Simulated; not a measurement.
# Random rutile alloy of IrO2 and SiO2 (96 atoms): geometry optimisation, part 2 of 2

Wanted: the relaxed structure of random rutile alloy of IrO2 and SiO2 (96 atoms) and its electronic structure.

Kohn-Sham DFT, PBE, PAW (set soft_2), plane waves.

The cell: 16 Si, 64 O and 16 Ir. The host structure and its lattice constant were typed by rule, without a check against the phase diagram. The main run has no spin polarisation. Spin–orbit coupling is left out.

So far. Step 3 (Relaxation): The relaxation changed the energy by -375 meV/atom, and atoms moved by 0.19 Å r.m.s., 0.37 Å at most.

## 4. Distances and neighbours after relaxation

Bonds before and after, by the cutoffs listed below:

| pair | bonds before | bonds after | mean before (Å) | mean after (Å) | spread before (Å) | spread after (Å) |
| --- | --- | --- | --- | --- | --- | --- |
| O-Ir | 96 | 96 | 1.887 | 1.957 | 0.098 | 0.035 |
| O-Si | 95 | 96 | 1.878 | 1.807 | 0.106 | 0.044 |

Density 8.62 g/cm³, 9.127 Å³ an atom.

Pair distribution functions g(r), in bins of 0.2 Å:

| r (Å) | total | O-O | O-Ir | O-Si | Ir-Ir | Ir-Si | Si-Si |
| --- | --- | --- | --- | --- | --- | --- | --- |
| 1.70 | 1.17 | 0.00 | 0.00 | 5.25 | 0.00 | 0.00 | 0.00 |
| 1.90 | 2.77 | 0.00 | 7.64 | 4.83 | 0.00 | 0.00 | 0.00 |
| 2.10 | 0.24 | 0.07 | 0.92 | 0.00 | 0.00 | 0.00 | 0.00 |
| 2.30 | 0.25 | 0.57 | 0.00 | 0.00 | 0.00 | 0.00 | 0.00 |
| 2.50 | 1.13 | 2.54 | 0.00 | 0.00 | 0.00 | 0.00 | 0.00 |
| 2.70 | 1.71 | 3.73 | 0.00 | 0.00 | 0.00 | 0.35 | 1.44 |
| 2.90 | 0.65 | 1.09 | 0.00 | 0.00 | 0.95 | 1.78 | 1.33 |
| 3.10 | 0.77 | 1.35 | 0.27 | 0.20 | 1.44 | 0.44 | 0.00 |
| 3.30 | 1.58 | 0.23 | 2.16 | 2.58 | 1.44 | 3.77 | 6.56 |
| 3.50 | 0.95 | 0.31 | 0.95 | 0.84 | 6.39 | 3.34 | 1.60 |
| 3.70 | 0.52 | 0.33 | 0.98 | 0.69 | 0.00 | 0.00 | 0.00 |
| 3.90 | 1.20 | 0.50 | 2.08 | 2.30 | 0.00 | 0.00 | 0.00 |
| 4.10 | 0.44 | 0.44 | 0.47 | 0.64 | 0.00 | 0.00 | 0.00 |
| 4.30 | 1.64 | 1.46 | 1.66 | 1.85 | 1.75 | 2.11 | 1.61 |
| 4.50 | 1.24 | 1.30 | 1.46 | 1.33 | 0.28 | 0.48 | 0.42 |
| 4.70 | 1.04 | 1.99 | 0.50 | 0.22 | 0.00 | 0.00 | 0.00 |
| 4.90 | 0.56 | 1.06 | 0.15 | 0.24 | 0.00 | 0.00 | 0.00 |
| 5.10 | 1.07 | 1.08 | 0.82 | 1.02 | 1.44 | 1.39 | 2.47 |
| 5.30 | 1.37 | 1.12 | 1.15 | 0.95 | 3.70 | 3.85 | 3.24 |
| 5.50 | 1.31 | 1.17 | 1.48 | 1.54 | 1.17 | 1.09 | 0.64 |
| 5.70 | 0.56 | 0.28 | 0.95 | 0.90 | 0.17 | 0.29 | 0.25 |
| 5.90 | 0.48 | 0.25 | 0.79 | 0.76 | 0.15 | 0.31 | 0.08 |
| 6.10 | 0.69 | 1.09 | 0.22 | 0.21 | 1.24 | 0.88 | 1.11 |
| 6.30 | 0.87 | 0.89 | 0.90 | 1.11 | 0.28 | 0.11 | 0.49 |
| 6.50 | 1.40 | 0.86 | 2.33 | 2.25 | 0.00 | 0.00 | 0.00 |
| 6.70 | 1.43 | 1.85 | 1.04 | 1.14 | 0.66 | 1.29 | 1.02 |
| 6.90 | 1.39 | 1.50 | 1.11 | 0.98 | 2.38 | 2.48 | 1.76 |
| 7.10 | 1.12 | 0.92 | 0.96 | 0.85 | 2.73 | 2.56 | 3.01 |

Bonds by pair of elements; cutoffs follow the first minimum of g(r), held within bounds set by covalent radii, and pairs that aren't listed don't count as bonded:

| pair A-B | cutoff (Å) | bonds | mean length (Å) | spread (Å) | shortest (Å) | B about A | A about B |
| --- | --- | --- | --- | --- | --- | --- | --- |
| O-Ir | 2.43 | 96 | 1.96 | 0.035 | 1.88 | 1.5 | 6 |
| O-Si | 2.16 | 96 | 1.81 | 0.044 | 1.71 | 1.5 | 6 |

How many atoms have how many bonded neighbours:

| element | mean | 3 | 6 |
| --- | --- | --- | --- |
| Ir | 6 | 0 | 16 |
| O | 3 | 64 | 0 |
| Si | 6 | 0 | 16 |

Bond angles (no mean is given where the spread exceeds 20°):

| angle | count | mean (°) | spread (°) |
| --- | --- | --- | --- |
| O-Si-O | 240 | - | - |
| O-Ir-O | 240 | - | - |
| Ir-O-Si | 92 | 119 | 14 |
| Si-O-Si | 50 | 124 | 15.5 |
| Ir-O-Ir | 50 | 118 | 12 |

Oxygen atoms by the number of network formers (Si, P, Ge, B, Al, As, Ga) bound to them:

| network formers bound to O | O atoms | per cent |
| --- | --- | --- |
| 0 | 8 | 12.5 |
| 1 | 26 | 40.6 |
| 2 | 20 | 31.2 |
| 3 | 10 | 15.6 |

Network units: each former by its oxygen neighbours and how many of them bridge to another former:

| former | O neighbours | bridging O | atoms |
| --- | --- | --- | --- |
| Si | 6 | 2 | 1 |
| Si | 6 | 3 | 3 |
| Si | 6 | 4 | 3 |
| Si | 6 | 5 | 7 |
| Si | 6 | 6 | 2 |

Rings of the network by King's shortest-path rule, up to 12 atoms, one path for each pair of neighbours; H, halogens, alkali and alkaline-earth atoms are left out, and the last column divides by all other atoms, bonded or not:

| ring size (atoms) | rings | per network atom |
| --- | --- | --- |
| 4 | 32 | 0.333 |
| 6 | 128 | 1.33 |
| 8 | 88 | 0.917 |

With the cutoffs above, all Ir atoms have 6, all O atoms have 3 and all Si atoms have 6 bonded neighbours. Counting bonds to Si alone, not to Ir, 31 % of the oxygens join two of these atoms and 41 % one; 16 % join three; 12 % join none. The commonest Si unit has 6 oxygens, 5 of them shared with other formers (7 of 16 atoms). Rings of 6 atoms are the most common (52 % of those counted); sizes run from 4 to 8.

## 5. Single point at the relaxed geometry

One more single point at the end of the walk gives the fuller output and checks the residual forces.

input.yaml reads:

```yaml
crystal:
  lattice:
    - [8.677, 0.0, 0.0]
    - [0.0, 8.677, 0.0]
    - [0.0, 0.0, 11.638]
  atoms:
    - { symbol: Si, position: [0.00239, 0.99108, 0.99591] }
    - { symbol: Si, position: [0.25218, 0.2412, 0.11956] }
    - { symbol: O, position: [0.14833, 0.14182, 0.01365] }
    - { symbol: O, position: [0.34773, 0.34066, 0.01161] }
    [... 86 atom lines left out ...]
    - { symbol: Si, position: [0.50531, 0.50391, 0.75561] }
    - { symbol: Ir, position: [0.75395, 0.75212, 0.87923] }
    - { symbol: O, position: [0.65632, 0.64645, 0.74117] }
    - { symbol: O, position: [0.8535, 0.84805, 0.74161] }
    - { symbol: O, position: [0.58864, 0.90411, 0.87923] }
    - { symbol: O, position: [0.91175, 0.5991, 0.89431] }
kpoints:
  mp_grid: { grid: [2, 2, 1] }
hamiltonian:
  xc: pbe
scf:
  occupations: { method: fermi_dirac, width: 0.05 }
output:
  forces: true
  stress: true
  populations: true
  dos:
    method: { smearing: { sigma: 0.1 } }
    de: 0.1
    projected: { site_lists: { Ir: [Ir], O: [O], Si: [Si] } }
  eigenvalues: true
  write_density: true
  write_potential: true
  volumetric_format: npy
  elf: true
```

The run is started by

```sh
dft run input.yaml --threads 4 --pin off --max-ram 15872MiB --backend cpu --events-out ev --progress --plain --runs-dir out
```

Numbers of over 12 decimals in the logs are rounded to 6 here.

What it wrote:

```text
[...]
Crystal: 96 atoms, lattice volume = 876.229 Å³
Basis set: ecut = 420 eV, 17215 PW (Γ), exchange–correlation on 120×120×160 points (8 copies of the dense FFT grid, shifted against one another)
Bands: 456, of which v1, the nominal top of the filled ones, is band 360 counted from 1 (359 counted from 0)
Symmetry: 1 space group operations
[...]
k-points: 4
[...]
SCF iter   1: F=—  HF=-237447.517532 eV  |F-HF|=—  |Δ(HF+E_count)|=         —  Δρ=1.12e-2  dr2=1.74e0  ethr=1.77e-3  ⟨swp⟩=6.0  Hψ=7012  notcnv=0  defer=175
[...]
SCF iter  12: F=-237447.367447 eV  HF=-237447.367447 eV  |F-HF|=3.11e-8  |Δ(HF+E_count)|=   1.39e-8  Δρ=1.35e-6  dr2=4.54e-8  ethr=1.39e-11  ⟨swp⟩=17.0  Hψ=13475  notcnv=0
SCF 1 converged in 12 iterations: F = -237447.367447 eV  dr2 = 4.54e-8
[...]
SCF converged after 12 iterations
Free energy (F): -237447.367447 eV
[...]
Internal energy: -237447.141926 eV  (E = F + TS)
E sigma→0 (E₀):  -237447.254686 eV
Entropy (-TS):   -0.225521 eV (-2.349 meV/atom)
Fermi energy:    13.521448 eV
[...]
--- Forces (eV/Å), atoms counted from 1 ---
  atom   1  Si    -0.00427608    -0.00034032     0.00524024
  atom   2  Si     0.00732201     0.00280591     0.00003599
  atom   3  O     -0.00009199     0.00058963    -0.00085617
  atom   4  O     -0.00411039    -0.00417796     0.00316121
  atom   5  O     -0.00176857    -0.00227665     0.00469693
  atom   6  O     -0.00416187    -0.00421785     0.00312335
  atom   7  Ir     0.00041213     0.00251180     0.00056505
  atom   8  Ir    -0.00329360    -0.00629561     0.00635997
  atom   9  O     -0.00062870     0.00039886     0.00467624
  atom  10  O      0.00106266    -0.00288524    -0.00578586
  atom  11  O      0.00270340    -0.00437927     0.00006411
  atom  12  O      0.00486114    -0.00184364    -0.00096221
  atom  13  Ir    -0.00166928     0.00435718    -0.00293930
  atom  14  Ir    -0.00136292     0.00595799    -0.00770952
[...]
atom  95  O      0.00035611    -0.00047616     0.00014478
  atom  96  O     -0.00006757     0.00066522    -0.00050018
  max |Σ_I F_I| component: 4.00e-5 eV/Å
--- Stress (GPa, compression-positive) ---
       11.600791       0.365838       0.020128
        0.365839      12.247616       0.042989
        0.020128       0.042989      12.962144
  P = ⅓ Tr σ = 12.2702 GPa (122.702 kbar)
--- Band table (eV) ---
[...]
--- Löwdin populations: 96 sites ---
  site symbol       q [e]
     0     Si      2.4044
     1     Si      2.4205
     2      O      6.6919
[...]
95      O      6.6129
  spilling = 0.007044 (of n_electrons = 720.000000)
```

It took 1.7 min on 4 threads of Arm Neoverse V1, shared host; peak memory 6.5 GiB.

Read from the output:

```yaml
free_energy: -237447.3674 eV
free_energy_per_atom: -2473.4101 eV/atom
scf_cycles: 12
pressure: 12.27 GPa
r_m_s_force_component: 0.00333 eV/Å
longest_force: 0.0118 eV/Å
fermi_energy: 13.52 eV
levels_partly_filled_by_over_2_per_cent: 20
spilling_of_the_projection: 0.007044
```

Löwdin charges by element (they lack the spilled electrons, 0.053 e an atom on average):

| element | coordination | atoms | mean charge (e) | spread | least | most |
| --- | --- | --- | --- | --- | --- | --- |
| Ir | all | 16 | 1.43 | 0.0178 | 1.40 | 1.46 |
| O | all | 64 | -0.673 | 0.0379 | -0.723 | -0.559 |
| Si | all | 16 | 1.58 | 0.0087 | 1.57 | 1.60 |

Charge against the make-up of the first shell:

| Ir neighbours of O | atoms | mean charge (e) |
| --- | --- | --- |
| 0 | 10 | -0.716 |
| 1 | 20 | -0.695 |
| 2 | 26 | -0.661 |
| 3 | 8 | -0.601 |

States in the cell by windows of 1 eV, zero at the Fermi level; the larger projections on atomic orbitals stand beside the total:

| from (eV) | to (eV) | total | O p | Ir d |
| --- | --- | --- | --- | --- |
| -18 | -12 | 0.0 | 0.0 | 0.0 |
| -12 | -11 | 2.2 | 1.4 | 0.1 |
| -11 | -10 | 19.4 | 12.1 | 2.0 |
| -10 | -9 | 23.0 | 14.9 | 3.9 |
| -9 | -8 | 47.4 | 31.3 | 10.1 |
| -8 | -7 | 49.3 | 34.1 | 9.1 |
| -7 | -6 | 46.4 | 34.2 | 7.2 |
| -6 | -5 | 56.2 | 44.3 | 7.7 |
| -5 | -4 | 58.0 | 48.2 | 7.1 |
| -4 | -3 | 52.9 | 45.6 | 5.6 |
| -3 | -2 | 32.0 | 25.5 | 5.5 |
| -2 | -1 | 44.3 | 12.8 | 30.0 |
| -1 | 0 | 32.1 | 11.8 | 19.4 |
| 0 | 1 | 16.6 | 7.1 | 9.1 |
| 1 | 2 | 0.0 | 0.0 | 0.0 |
| 2 | 3 | 21.4 | 5.1 | 12.3 |
| 3 | 4 | 28.7 | 9.5 | 15.0 |
| 4 | 5 | 16.1 | 5.9 | 7.2 |

Between -26 and -18 eV lie 128 more states.

The stored curve holds about 591 of the 720 electrons; the rest, give or take the few that broadening carries across the Fermi level, lie in deeper levels below its range.

The levels nearest the highest filled one (over half full), pooled over k-points and spins:

| level less the highest filled one (eV) | occupation |
| --- | --- |
| -0.103 | 1.81 |
| -0.0857 | 1.74 |
| -0.0583 | 1.59 |
| -0.0064 | 1.16 |
| -0.0042 | 1.14 |
| 0 | 1.09 |
| 0.0201 | 0.894 |
| 0.0428 | 0.679 |
| 0.0672 | 0.48 |
| 0.0768 | 0.413 |
| 0.0864 | 0.354 |
| 0.103 | 0.265 |

Mean Löwdin charges: Ir +1.43, O -0.67, Si +1.58 e (they miss 0.70 % of the electrons, so they add up to more than the cell's charge). The charge on O changes by +0.036 e for each Ir neighbour that takes the place of another kind, on average. Within 0.4 eV of the Fermi level the largest share is Ir d (56 % of the projected weight).

A closer look about O53, whose charge lies farthest from its element's mean: 13 atoms, nearest first, numbered in the order of the input, with positions taken from that point.

| atom | x | y | z | distance (Å) | bonds | Löwdin charge (e) |
| --- | --- | --- | --- | --- | --- | --- |
| O53 | 0.00 | 0.00 | 0.00 | 0.00 | 3 | -0.56 |
| Ir50 | 1.30 | -1.35 | -0.07 | 1.88 | 6 | 1.46 |
| Ir73 | -0.88 | 0.88 | -1.46 | 1.92 | 6 | 1.42 |
| Ir79 | -0.91 | 0.89 | 1.44 | 1.92 | 6 | 1.42 |
| O30 | -1.81 | 1.82 | -0.01 | 2.57 | 3 | -0.67 |
| O4 | -2.21 | -0.53 | -1.29 | 2.61 | 3 | -0.65 |
| O75 | 0.49 | 2.24 | -1.28 | 2.62 | 3 | -0.64 |
| O10 | -2.25 | -0.52 | 1.26 | 2.63 | 3 | -0.66 |
| O58 | 2.22 | -0.41 | 1.42 | 2.67 | 3 | -0.69 |
| O52 | 2.15 | -0.44 | -1.60 | 2.72 | 3 | -0.70 |
| O57 | 0.40 | -2.31 | 1.41 | 2.73 | 3 | -0.69 |
| O81 | 0.49 | 2.26 | 1.46 | 2.73 | 3 | -0.70 |
| O51 | 0.37 | -2.21 | -1.59 | 2.75 | 3 | -0.69 |

The column of bonds counts only the pairs O-Ir within 2.43 Å, O-Si within 2.16 Å; other neighbours, such as metal atoms beside each other in a compound, aren't counted, and periodic images can show an atom twice.

## 6. Results

| Quantity | Value |
| --- | --- |
| energy change in the relaxation | -375.2 meV/atom |
| r.m.s. displacement | 0.1868 Å |
| largest displacement | 0.369 Å |
| free energy per atom | -2473.4101 eV/atom |
| density | 8.62 g/cm³ |
| pressure | 12.27 GPa |
| r.m.s. force component | 0.00333 eV/Å |
| wall time of the 3 DFT runs | 7.5 min |

What this shows: Relaxation lowers the energy by 375 meV/atom and moves atoms by 0.19 Å r.m.s.; the r.m.s. force component goes from 3.4 to 0.0033 eV/Å. By the final cutoffs 0 of 191 bonded pairs parted and 1 joined. From the first step to the last the energy fell by 36.017 eV, and the largest move was 0.37 Å (O23). The O-Si bonds go from 1.878 Å (spread 0.106) to 1.807 Å (spread 0.044), and their number from 95 to 96. With the cutoffs above, all Ir atoms have 6, all O atoms have 3 and all Si atoms have 6 bonded neighbours. Counting bonds to Si alone, not to Ir, 31 % of the oxygens join two of these atoms and 41 % one; 16 % join three; 12 % join none. 20 levels are partly filled, by over 2 % (on the run's k-points): no clear gap opens at this level.

Caveats: The pressure of 12 GPa means that a free cell would grow at this level.

[Logs are printed without paths, hosts, clocks, repeated set-up lines and the standing remarks that a program may print on its own settings, such as how far it seeks lower states.]

[Hosts, paths, dates, database ids (printed as entryN), source tags and the programs' standing remarks are cut or masked in the printed files.]
